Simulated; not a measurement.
## Quasiparticle gap of Ti2CO2 (MXene monolayer)

How far does one-shot GW move the PBE gap of Ti2CO2 (MXene monolayer)?

Method: PBE, then G0W0 on it, plane waves, PAW.

## 1. The starting structure

The cell holds 5 atoms: 1 C, 2 Ti and 2 O. Cell: a = 3.030 Å, b = 3.030 Å, c = 36.200 Å, α = 90.0°, β = 90.0°, γ = 120.0°. It derives from C1O2Ti2. Vacuum lies along c.

Coordinates:

```cif
data_structure
_symmetry_space_group_name_H-M 'P 1'
_symmetry_Int_Tables_number 1
_cell_length_a 3.0300
_cell_length_b 3.0300
_cell_length_c 36.2000
_cell_angle_alpha 90.000
_cell_angle_beta 90.000
_cell_angle_gamma 120.000
_cell_volume 287.82
loop_
_atom_site_label
_atom_site_type_symbol
_atom_site_fract_x
_atom_site_fract_y
_atom_site_fract_z
_atom_site_occupancy
C1 C 0.00000 0.00000 0.50000 1
Ti2 Ti 0.33333 0.66667 0.53591 1
Ti3 Ti 0.66667 0.33333 0.46409 1
O4 O 0.66667 0.33333 0.56215 1
O5 O 0.33333 0.66667 0.43785 1
```

The start is a generated structure, not a measured one. At the settings of the band run the largest force is still 0.10 eV/Å. The Coulomb interaction is cut off across the vacuum.

## 2. Relaxing the structure

The structure is relaxed first.

This step: DFT, PBE-D3(BJ), plane waves, PAW; PAW set soft_1.

input.yaml reads:

```yaml
crystal:
  lattice:
    - [3.03, 0.0, 0.0]
    - [-1.515, 2.6240569735, 0.0]
    - [0.0, 0.0, 36.2]
  atoms:
    - { symbol: C, position: [0.0, 0.0, 0.5] }
    - { symbol: Ti, position: [0.3333333333, 0.6666666667, 0.5359116022] }
    - { symbol: Ti, position: [0.6666666667, 0.3333333333, 0.4640883978] }
    - { symbol: O, position: [0.6666666667, 0.3333333333, 0.5621546961] }
    - { symbol: O, position: [0.3333333333, 0.6666666667, 0.4378453039] }
  periodic: [true, true, false]
kpoints:
  mp_grid: { grid: [9, 9, 1] }
hamiltonian:
  xc: pbe
  dispersion: d3bj
  pseudopotentials: { kind: paw, paw: { folder: soft_1 } }
scf:
  occupations: { method: fermi_dirac, width: 0.02 }
relax:
  f_tol: 0.01
  max_steps: 100
  cell: {}
output:
  write_density: true
  write_potential: true
  elf: true
  volumetric_format: npy
```

Started as:

```
$ dft run input.yaml --threads 3 --pin off --max-ram 92160MiB --backend cuda --events-out ev --progress --plain --runs-dir out --devices 1 --max-vram 13GiB
```

Numbers of over 12 decimals in the logs are rounded to 6 here.

What it wrote:

```text
GPUs: using 1 of 1 available (devices: 1).
Engine: dft, x86_64-unknown-linux-gnu
Pseudopotentials: kind: paw
Pseudopotential: C, paw, valence charge 4, recommended cutoff 420 eV (normal), soft_1/C.paw
Pseudopotential: Ti, paw, valence charge 12, recommended cutoff 420 eV (normal), soft_1/Ti.paw
Pseudopotential: O, paw, valence charge 6, recommended cutoff 420 eV (normal), soft_1/O.paw
Functional definition: PBE
  parameter kappa = 0.804
  parameter beta = 0.066725
  exchange = pbe_x(kappa = kappa, mu = beta*pi^2/3)
  correlation = pbe_c(beta = beta)
device memory: the entry about to start is reckoned to put 1.8 GiB on a device that reports 39.0 GiB free (of which the cap on the GPU budget leaves the run 13.0 GiB)
GPU FFT provider: cuFFT
GPU libraries: cuBLAS 13.8.2, cuFFT 12.4.0, cuSOLVER 12.3.4
Crystal: 5 atoms, lattice volume = 287.822 Å³
Basis set: ecut = 420 eV, 5557 PW (Γ), exchange–correlation on 48×48×486 points (8 copies of the dense FFT grid, shifted against one another)
Bands: 25, of which v1, the nominal top of the filled ones, is band 20 counted from 1 (19 counted from 0)
Symmetry: 12 space group operations
Space group: P-3m1 (ITA 164), of the structure as read, at distance tolerance 6.6e-5 Å
k-points: 12 of 81
Non-local potential: C, projectors of the file, l = 0: 2, l = 1: 2, l = 2: 1
Non-local potential: Ti, projectors of the file, l = 0: 3, l = 1: 2, l = 2: 3, l = 3: 1
Non-local potential: O, projectors of the file, l = 0: 2, l = 1: 2, l = 2: 1
PAW form: soft (Blöchl's): semilocal exchange-correlation on the pseudo side does not see the compensation charge
PAW one-centre angular grid: C, 110 points (default); XC on 64 Gauss nodes
PAW one-centre angular grid: Ti, 590 points (default); XC on 64 Gauss nodes
PAW one-centre angular grid: O, 110 points (default); XC on 64 Gauss nodes
Initial density: superposition of atomic densities (neutral atoms: chi_scale 0, normalization atom)
Initial wavefunctions: pseudopotential atomic-orbital guess
GPU buffer pool allocated for 139968 grid points (all kernels)
GPU transforms: local potential and band sums: pruned to the plane-wave sphere, on 24×24×243
Functional: x = pbe(κ = 0.804, μ = 0.219515), c = pbe(β = 0.066725)
SCF iter   1: F=—  HF=-6398.685535 eV  |F-HF|=—  |Δ(HF+E_count)|=         —  Δρ=9.51e-2  dr2=3.11e1  ethr=3.10e-3  ⟨swp⟩=11.4  Hψ=2145  notcnv=0
preconditioner: auto → Resta (q_TF=auto, 1.964 Å⁻¹)  ε∞=1.9  [insulator: Δε(μ)=2.797 eV  Ē_g=11.055 eV  σ=0.020 eV  W_gap=1.00  n_scr=22 (ndim 8)  ℏωp=10.7 eV  f_vac=0.778  D(μ)=0.00/eV (n_scr^D=0)  ε∞_Penn≈1.9  vacuum switching on, ρ_ref=8.9e-3 e/Å³]
SCF iter   2: F=—  HF=-6396.921591 eV  |F-HF|=—  |Δ(HF+E_count)|=    1.76e0  Δρ=1.23e-1  dr2=4.94e1  ethr=3.10e-3  ⟨swp⟩=6.0  Hψ=1107  notcnv=0  defer=12
preconditioner: auto → LDOS  [insulator: Δε(μ)=0.083 eV  Ē_g=6.947 eV  σ=0.020 eV  W_gap=0.73  n_scr=22 (ndim 8)  ℏωp=10.7 eV  f_vac=0.784  D(μ)=1.68/eV (n_scr^D=10)  ε∞_Penn≈3.4  β→1.0]
SCF iter   3: F=—  HF=-6391.740298 eV  |F-HF|=—  |Δ(HF+E_count)|=    5.18e0  Δρ=1.64e-2  dr2=1.03e0  ethr=3.10e-3  ⟨swp⟩=5.3  Hψ=931  notcnv=0
SCF iter   4: F=—  HF=-6391.592106 eV  |F-HF|=—  |Δ(HF+E_count)|=   1.48e-1  Δρ=9.75e-3  dr2=3.03e-1  ethr=2.59e-3  ⟨swp⟩=2.9  Hψ=547  notcnv=0
SCF iter   5: F=—  HF=-6391.586121 eV  |F-HF|=—  |Δ(HF+E_count)|=   5.99e-3  Δρ=6.50e-3  dr2=1.69e-1  ethr=7.58e-4  ⟨swp⟩=4.5  Hψ=736  notcnv=0
SCF iter   6: F=—  HF=-6391.554458 eV  |F-HF|=—  |Δ(HF+E_count)|=   3.17e-2  Δρ=2.78e-3  dr2=2.26e-2  ethr=4.23e-4  ⟨swp⟩=2.8  Hψ=581  notcnv=0
SCF iter   7: F=—  HF=-6391.551771 eV  |F-HF|=—  |Δ(HF+E_count)|=   2.69e-3  Δρ=8.04e-4  dr2=1.16e-3  ethr=5.66e-5  ⟨swp⟩=4.0  Hψ=706  notcnv=0
SCF iter   8: F=—  HF=-6391.551263 eV  |F-HF|=—  |Δ(HF+E_count)|=   5.08e-4  Δρ=3.50e-4  dr2=1.87e-4  ethr=2.91e-6  ⟨swp⟩=3.8  Hψ=831  notcnv=0
SCF iter   9: F=—  HF=-6391.551023 eV  |F-HF|=—  |Δ(HF+E_count)|=   2.41e-4  Δρ=1.69e-4  dr2=6.34e-5  ethr=4.68e-7  ⟨swp⟩=3.1  Hψ=729  notcnv=0
SCF iter  10: F=—  HF=-6391.551465 eV  |F-HF|=—  |Δ(HF+E_count)|=   4.43e-4  Δρ=4.81e-5  dr2=3.81e-6  ethr=1.58e-7  ⟨swp⟩=3.9  Hψ=705  notcnv=0
SCF iter  11: F=-6391.551464 eV  HF=-6391.551464 eV  |F-HF|=1.74e-8  |Δ(HF+E_count)|=   1.56e-6  Δρ=5.03e-6  dr2=4.48e-8  ethr=2.50e-10  ⟨swp⟩=14.0  Hψ=3340  notcnv=0
SCF 1 converged in 11 iterations: F = -6391.551464 eV  dr2 = 4.48e-8
  greatest PAW one-centre occupation: 0.999 electrons in one spin orbital (limit 2), on the Ti atom at site 2 (counted from 0), in its partial waves of l = 0
relax step   1: F+E_penalty+E_count = -6391.55146359 eV  Δ(F+E_penalty+E_count) = +0.000e0 eV  max|allowed force component| = 6.889e-1 eV/Å  Δτ_max = 0.0000 Å  P = -4.284 N/m  Ω = 287.822 Å³  fix = [c, alpha, beta]  reactions: c +0.000 N/m  (11 SCF iters, dr2 threshold 1.00e-7 eV, accepted)
[...]
relax step   2: F+E_penalty+E_count = -6391.58660865 eV  Δ(F+E_penalty+E_count) = -3.515e-2 eV  max|allowed force component| = 2.431e-1 eV/Å  Δτ_max = 0.0324 Å  P = -1.674 N/m  Ω = 286.020 Å³  energy of the carried Pulay correction = +7.500e-4 eV  fix = [c, alpha, beta]  reactions: c -0.000 N/m  (7 SCF iters, dr2 threshold 5.00e-7 eV, accepted)
[...]
relax step   3: F+E_penalty+E_count = -6391.59106092 eV  Δ(F+E_penalty+E_count) = -4.452e-3 eV  max|allowed force component| = 1.221e-1 eV/Å  Δτ_max = 0.0123 Å  P = +0.599 N/m  Ω = 283.128 Å³  energy of the carried Pulay correction = +1.964e-3 eV  fix = [c, alpha, beta]  reactions: c +0.000 N/m  (7 SCF iters, dr2 threshold 5.00e-7 eV, accepted)
[...]
relax step   4: F+E_penalty+E_count = -6391.59193008 eV  Δ(F+E_penalty+E_count) = -8.692e-4 eV  max|allowed force component| = 4.880e-3 eV/Å  Δτ_max = 0.0075 Å  P = -0.011 N/m  Ω = 284.152 Å³  energy of the carried Pulay correction = +1.533e-3 eV  fix = [c, alpha, beta]  reactions: c -0.000 N/m  (6 SCF iters, dr2 threshold 5.00e-7 eV, accepted)
[...]
relax step   5: F+E_penalty+E_count = -6391.59050617 eV  Δ(F+E_penalty+E_count) = +1.424e-3 eV  max|allowed force component| = 5.399e-3 eV/Å  Δτ_max = 0.0000 Å  P = -0.052 N/m  Ω = 284.152 Å³  fix = [c, alpha, beta]  reactions: c -0.000 N/m  stress off target by 5.18e-2 N/m on what of the cell is left free  SCF on the basis re-selected at this cell (its energy is not comparable with the rows above)  (8 SCF iters)
[...]
relax step   6: F+E_penalty+E_count = -6391.59053585 eV  Δ(F+E_penalty+E_count) = -2.968e-5 eV  max|allowed force component| = 1.579e-3 eV/Å  Δτ_max = 0.0002 Å  P = +0.006 N/m  Ω = 284.088 Å³  energy of the carried Pulay correction = +2.630e-5 eV  fix = [c, alpha, beta]  reactions: c +0.000 N/m  (6 SCF iters, dr2 threshold 3.19e-9 eV, accepted)
[...]
relax step   7: F+E_penalty+E_count = -6391.59050536 eV  Δ(F+E_penalty+E_count) = +3.049e-5 eV  max|allowed force component| = 1.582e-3 eV/Å  Δτ_max = 0.0000 Å  P = +0.005 N/m  Ω = 284.088 Å³  fix = [c, alpha, beta]  reactions: c +0.000 N/m  stress off target by 5.34e-3 N/m on what of the cell is left free  SCF on the basis re-selected at this cell (its energy is not comparable with the rows above)  (6 SCF iters)
basis re-selected at this cell: Δ(F+E_penalty+E_count) = +3.049e-5 eV, ΔP = -0.000 N/m vs the last step (what re-selecting the basis moved, of the pressure what is left beyond the Pulay correction that the steps carried, after the strain that the cell walked since its last selection, with what the two solves' SCF thresholds leave and, on support functions, any second-order correction that the steps lacked; it is no m [...]
WARN: The output density's exchange-correlation potential varies sharply where the density is thin. Do not read a vacuum level from v_tot or v_xc, or from such a field of the output density. On a cell that repeats whose density bears no net charge and no dipole along the vacuum's axis use v_es (v_loc + v_h of the components); under efield.dipole_correction with no amplitude use v_es + v_field, which holds any externa [...]
SCF converged after 6 iterations
Free energy (F): -6391.590505 eV
Harris-Foulkes:  -6391.590505 eV  (|F-HF|=7.28e-11)
Internal energy: -6391.590495 eV  (E = F + TS)
E sigma→0 (E₀):  -6391.590500 eV
Entropy (-TS):   -0.000010 eV (-0.002 meV/atom)
Fermi energy:    -5.684859 eV
--- Per-component energies (eV) ---
  E_band       = -1036.443751
  E_kinetic    = 982.901191
  E_local      = -134574.513824  (includes V_loc(G=0)·N_el)
  E_nonlocal   = 244.545691
  E_hartree    = 66640.493287
  E_xc         = -424.967484
  E_vxc        = -534.898469  (∫ρ·V_xc dr)
  E_paw        = -2505.616158  (= ΣΔE_a)
  E_vpaw       = -435.466229  (= ΣTr[D̂ρ^β])
  E_aug_tail   = 0.001440  (compensation charges beyond the density's cutoff)
  E_ewald      = 63246.737449
  E_disp       = -1.172088  (pairwise vdW)
  E_smearing   = -0.000010  (= −TS)
  E_closure    = -0.000000  (closes the sum)
  Σ components = -6391.590505   (vs F -6391.590505, Δ=0.00e0)
--- Forces (eV/Å), atoms counted from 1 ---
  atom   1  C      0.00000000     0.00000000     0.00000000
  atom   2  Ti    -0.00000000    -0.00000000     0.00158200
  atom   3  Ti     0.00000000     0.00000000    -0.00158200
  atom   4  O      0.00000000    -0.00000000    -0.00057206
  atom   5  O     -0.00000000     0.00000000     0.00057206
  max |Σ_I F_I| component: 6.94e-18 eV/Å
--- 2D stress c σ (N/m, compression-positive) ---
        0.005338       0.000000       0.000000
       -0.000000       0.005338      -0.000000
        0.000000      -0.000000       0.000000
  P = ½ c Tr σ = 0.0053 N/m
--- Band table (eV; the first three rows and the last of 12) ---
  k-point 0: bands = [... 16 lower, -10.3484, -6.9724, -5.8338, -5.8338, -5.1739, -5.1739, -4.3456, -4.3456, ... 1 higher]
  k-point 1: bands = [... 16 lower, -10.0581, -6.9807, -6.7971, -6.5101, -5.0261, -4.5782, -4.3489, -4.2141, ... 1 higher]
  k-point 2: bands = [... 16 lower, -9.7348, -8.4594, -7.1564, -7.0768, -5.2126, -4.4011, -4.0481, -3.5436, ... 1 higher]
  k-point 11: bands = [... 16 lower, -9.9219, -9.0072, -8.7019, -8.7019, -4.6457, -4.2170, -4.2170, -3.3946, ... 1 higher]
  the weakly bound empty levels are not read free of the cell's end (no_gap_told)
--- Relaxed structure (5 steps of the walk, 5 accepted, 2 SCFs on fresh bases) ---
  F+E_penalty+E_count = -6391.59050536 eV   max|allowed force component| = 1.582e-3 eV/Å   (the final SCF, on the basis selected at the relaxed cell)
  cell:  # Å, volume = 284.0878 Å³
    - [3.010279, 0.0, 0]
    - [-1.505139, 2.606978, 0]
    - [0, 0, 36.2]
  atoms:
    - { symbol: C, position: [0, 0, 0.500000] }
    - { symbol: Ti, position: [0.333333, 0.666667, 0.535949] }
    - { symbol: Ti, position: [0.666667, 0.333333, 0.464051] }
    - { symbol: O, position: [0.666667, 0.333333, 0.561197] }
    - { symbol: O, position: [0.333333, 0.666667, 0.438803] }
```

The job ended after 20 s (1 × NVIDIA H100 80GB HBM3 (shared by 6 runs) with 3 threads of AMD EPYC 7R13 (Zen 3), shared host; peak memory 1 GiB).

Relaxation path:

```csv
step,energy less that of the first step (eV),largest force component (eV/Å),volume (Å³)
1,0.0000,0.6889,287.82
2,-0.0351,0.2431,286.02
3,-0.0396,0.1221,283.13
4,-0.0405,0.0049,284.15
5*,-0.0390,0.0054,284.15
6,-0.0391,0.0016,284.09
7*,-0.0390,0.0016,284.09
```

Relaxation steps marked * repeat the geometry before them on a plane-wave basis chosen anew for their cell, so energy and pressure can jump there.

The run keeps the 12 symmetry operations that it works with, so distortions that break them were not tested.

```csv
cell as run,before,after,change
a (Å),3.030,3.010,-0.7 %
b (Å),3.030,3.010,-0.7 %
```

The atoms that moved most (Å, along periodic axes as changes of fractional coordinates times the final cell, across vacuum about the mean position):

```csv
atom,dx,dy,dz,length
O4,0.000,0.000,-0.035,0.035
O5,0.000,0.000,0.035,0.035
```

Final coordinates:

```xyz
5
Lattice="3.0103 0.0000 0.0000 -1.5051 2.6070 0.0000 0.0000 0.0000 36.2000" Properties=species:S:1:pos:R:3
C     0.0000    0.0000   18.1000
Ti    0.0000    1.7380   19.4013
Ti    1.5051    0.8690   16.7987
O     1.5051    0.8690   20.3153
O     0.0000    1.7380   15.8847
```

The program's warnings for this run: band table not solved further; xc potential rough in thin density.

## 3. Bands along the symmetry lines

Levels along a band path and on the mesh show where this functional puts the band edges.

This step: DFT, PBE, plane waves, PAW; PAW set soft_1.

The cell differs from the one that the last finished run ended in (c 36.200 → 32.100 Å).

input.yaml reads:

```yaml
crystal:
  lattice:
    - [3.0102786334, 0.0, 0.0]
    - [-1.5051393167, 2.606977769, 0.0]
    - [0.0, 0.0, 32.1]
  atoms:
    - { symbol: C, position: [0.0, 0.0, 0.5] }
    - { symbol: Ti, position: [0.3333333333, 0.6666666667, 0.5405404827] }
    - { symbol: Ti, position: [0.6666666667, 0.3333333333, 0.4594595173] }
    - { symbol: O, position: [0.6666666667, 0.3333333333, 0.5690138949] }
    - { symbol: O, position: [0.3333333333, 0.6666666667, 0.4309861051] }
  periodic: [true, true, false]
kpoints:
  mp_grid: { grid: [9, 9, 1] }
  band_path:
    path:
      - [0, 0, 0]
      - [0.5, 0, 0]
      - [0.3333333333333, 0.3333333333333, 0]
      - [0, 0, 0]
    npoints: 10
hamiltonian:
  xc: pbe
  pseudopotentials: { kind: paw, paw: { folder: soft_1 } }
scf:
  occupations: { method: fermi_dirac, width: 0.02 }
  n_extra_bands: 5
output:
  eigenvalues: true
  forces: true
  stress: true
  write_density: true
  write_potential: true
  elf: true
  volumetric_format: npy
```

What it wrote:

```text
[...]
GPUs: using 1 of 1 available (devices: 1).
[...]
GPU FFT provider: cuFFT
GPU libraries: cuBLAS 13.8.2, cuFFT 12.4.0, cuSOLVER 12.3.4
Crystal: 5 atoms, lattice volume = 251.912 Å³
Basis set: ecut = 420 eV, 4763 PW (Γ), exchange–correlation on 48×48×432 points (8 copies of the dense FFT grid, shifted against one another)
Bands: 25, of which v1, the nominal top of the filled ones, is band 20 counted from 1 (19 counted from 0)
Symmetry: 12 space group operations
[...]
k-points: 12 of 81
[...]
GPU buffer pool allocated for 124416 grid points (all kernels)
[...]
SCF iter   1: F=—  HF=-6397.643083 eV  |F-HF|=—  |Δ(HF+E_count)|=         —  Δρ=1.02e-1  dr2=3.10e1  ethr=3.10e-3  ⟨swp⟩=11.3  Hψ=2144  notcnv=0
[...]
SCF iter  11: F=-6390.418441 eV  HF=-6390.418441 eV  |F-HF|=1.09e-8  |Δ(HF+E_count)|=   1.55e-7  Δρ=2.99e-6  dr2=2.00e-8  ethr=2.50e-10  ⟨swp⟩=19.0  Hψ=3882  notcnv=0
SCF 1 converged in 11 iterations: F = -6390.418441 eV  dr2 = 2.00e-8
[...]
NSCF: frozen V_eff on 31 k-points, pencils in batches of 32, up to order 112
[...]
SCF converged after 11 iterations
Free energy (F): -6390.418441 eV
[...]
Internal energy: -6390.418430 eV  (E = F + TS)
E sigma→0 (E₀):  -6390.418435 eV
Entropy (-TS):   -0.000010 eV (-0.002 meV/atom)
Fermi energy:    -5.684760 eV
[...]
--- Forces (eV/Å), atoms counted from 1 ---
  atom   1  C     -0.00000000    -0.00000000     0.00000000
  atom   2  Ti     0.00000000    -0.00000000     0.10205408
  atom   3  Ti     0.00000000     0.00000000    -0.10205408
  atom   4  O     -0.00000000    -0.00000000     0.04984584
  atom   5  O      0.00000000     0.00000000    -0.04984584
  max |Σ_I F_I| component: 8.33e-17 eV/Å
--- 2D stress c σ (N/m, compression-positive) ---
        2.536971       0.000000       0.000000
        0.000000       2.536971       0.000000
        0.000000       0.000000       0.000000
  P = ½ c Tr σ = 2.5370 N/m
--- Band table (eV; the first three rows and the last of 12) ---
  k-point 0: bands = [... 16 lower, -10.3483, -6.9724, -5.8337, -5.8337, -5.1737, -5.1737, -4.3454, -4.3454, ... 1 higher]
  k-point 1: bands = [... 16 lower, -10.0581, -6.9805, -6.7970, -6.5100, -5.0259, -4.5780, -4.3487, -4.2139, ... 1 higher]
  k-point 2: bands = [... 16 lower, -9.7347, -8.4593, -7.1563, -7.0767, -5.2124, -4.4009, -4.0479, -3.5434, ... 1 higher]
  k-point 11: bands = [... 16 lower, -9.9218, -9.0071, -8.7019, -8.7019, -4.6455, -4.2169, -4.2169, -3.3944, ... 1 higher]
```

The job ended after 13 s (1 × NVIDIA H100 80GB HBM3 (shared by 6 runs) with 3 threads; peak memory 0.99 GiB).

This step gave:

```yaml
filled_bands: 20
gap: 0.3037 eV
valence_top_at: Γ
conduction_bottom_at: M
least_direct_gap: 0.6600 eV
cell_height: 32.10 Å
thickness_between_outer_atoms: 4.431 Å
ionisation_potential_top_face: 5.834 eV
electron_affinity_top_face: 5.530 eV
```

Over mesh and path the gap is 0.304 eV, from k = Γ to k = (0.500, 0.000, 0.000). The least direct gap found is 0.660 eV, at k = Γ. The program's warnings for this run: xc potential rough in thin density.

The electronic bands at the labelled points (eV, zero at the top of the highest nominally filled band):

```csv
point,band 17,band 18,band 19,band 20,band 21,band 22,band 23,band 24
Γ,-4.51,-1.14,0.00,0.00,0.66,0.66,1.49,1.49
halfway,-3.94,-2.87,-1.42,-1.41,0.59,1.49,1.81,2.41
M,-4.08,-3.59,-1.89,-1.52,0.30,1.59,2.23,2.27
halfway,-4.13,-3.43,-2.49,-2.18,0.88,1.61,1.92,2.39
K,-4.09,-3.17,-2.87,-2.87,1.19,1.62,1.62,2.44
halfway,-3.91,-2.87,-2.16,-1.58,0.80,1.66,1.90,2.23
Γ,-4.51,-1.14,0.00,0.00,0.66,0.66,1.49,1.49
```

Valence density in the ca plane at fractional y = 0.333, with atoms of Ti and O within 0.2 Å of it. It is the smooth field of the valence electrons, not physical close to the nuclei.

Values in units of 1e0 e/Å³, 5 rows by 16 columns, each cell a mean:
```
0.0 0.0 0.0 0.0 0.0 0.0 0.0 0.2 2.7 0.8 0.2 0.7 1.5 0.1 0.0 0.0
0.0 0.0 0.0 0.0 0.0 0.0 0.0 0.3 7.9 2.0 0.1 1.7 4.7 0.1 0.0 0.0
0.0 0.0 0.0 0.0 0.0 0.0 0.0 0.2 2.8 0.8 0.2 0.8 1.6 0.1 0.0 0.0
0.0 0.0 0.0 0.0 0.0 0.0 0.0 0.3 0.4 0.4 0.5 0.5 0.2 0.0 0.0 0.0
0.0 0.0 0.0 0.0 0.0 0.0 0.0 0.3 0.3 0.4 0.5 0.4 0.2 0.0 0.0 0.0
```
Columns run along c (16.0 Å, from fractional 0.20 to 0.69 of the cell), rows up along a (3.0 Å). Atoms in or near the plane, at fractional coordinates: Ti at (0.46, 0.67), O at (0.57, 0.67).

Electrostatic potential energy in the ca plane at fractional y = 0.333, with atoms of Ti and O within 0.2 Å of it. With pseudopotentials it is smooth inside the atoms' cores, unlike the true potential.

Ten even steps from '0' (-44 eV) to '9' (0 eV), each cell a mean:
```
99999999999999999863126888877668999999999999
99999999999999999730002788886103899999999999
99999999999999998720001689984001899999999999
99999999999999999740003788886104999999999999
99999999999999999874236888877778999999999999
99999999999999999887778887655789999999999999
99999999999999999888888877644689999999999999
99999999999999999887778888756789999999999999
```
Columns run along c (16.0 Å, from fractional 0.23 to 0.73 of the cell; values clipped at the 3rd and 97th percentile), rows up along a (3.0 Å). Atoms in or near the plane, at fractional coordinates: Ti at (0.46, 0.67), O at (0.57, 0.67).

(Part 1 of 2 ends here.)

[Paths, hosts, dates, memory and timing lines, banners, echoed tables and standing remarks are left out of the program output.]

[Logs are printed without paths, hosts, clocks, repeated set-up lines and the standing remarks that a program may print on its own settings, such as how far it seeks lower states.]

[Runs of the session that timed out or met a known fault of the program may be left out.]

[Cells called generated may have been cut or substituted from an entry of the Crystallography Open Database or the Materials Project.]

[Hosts, paths, dates, database ids (printed as entryN), source tags and the programs' standing remarks are cut or masked in the printed files.]
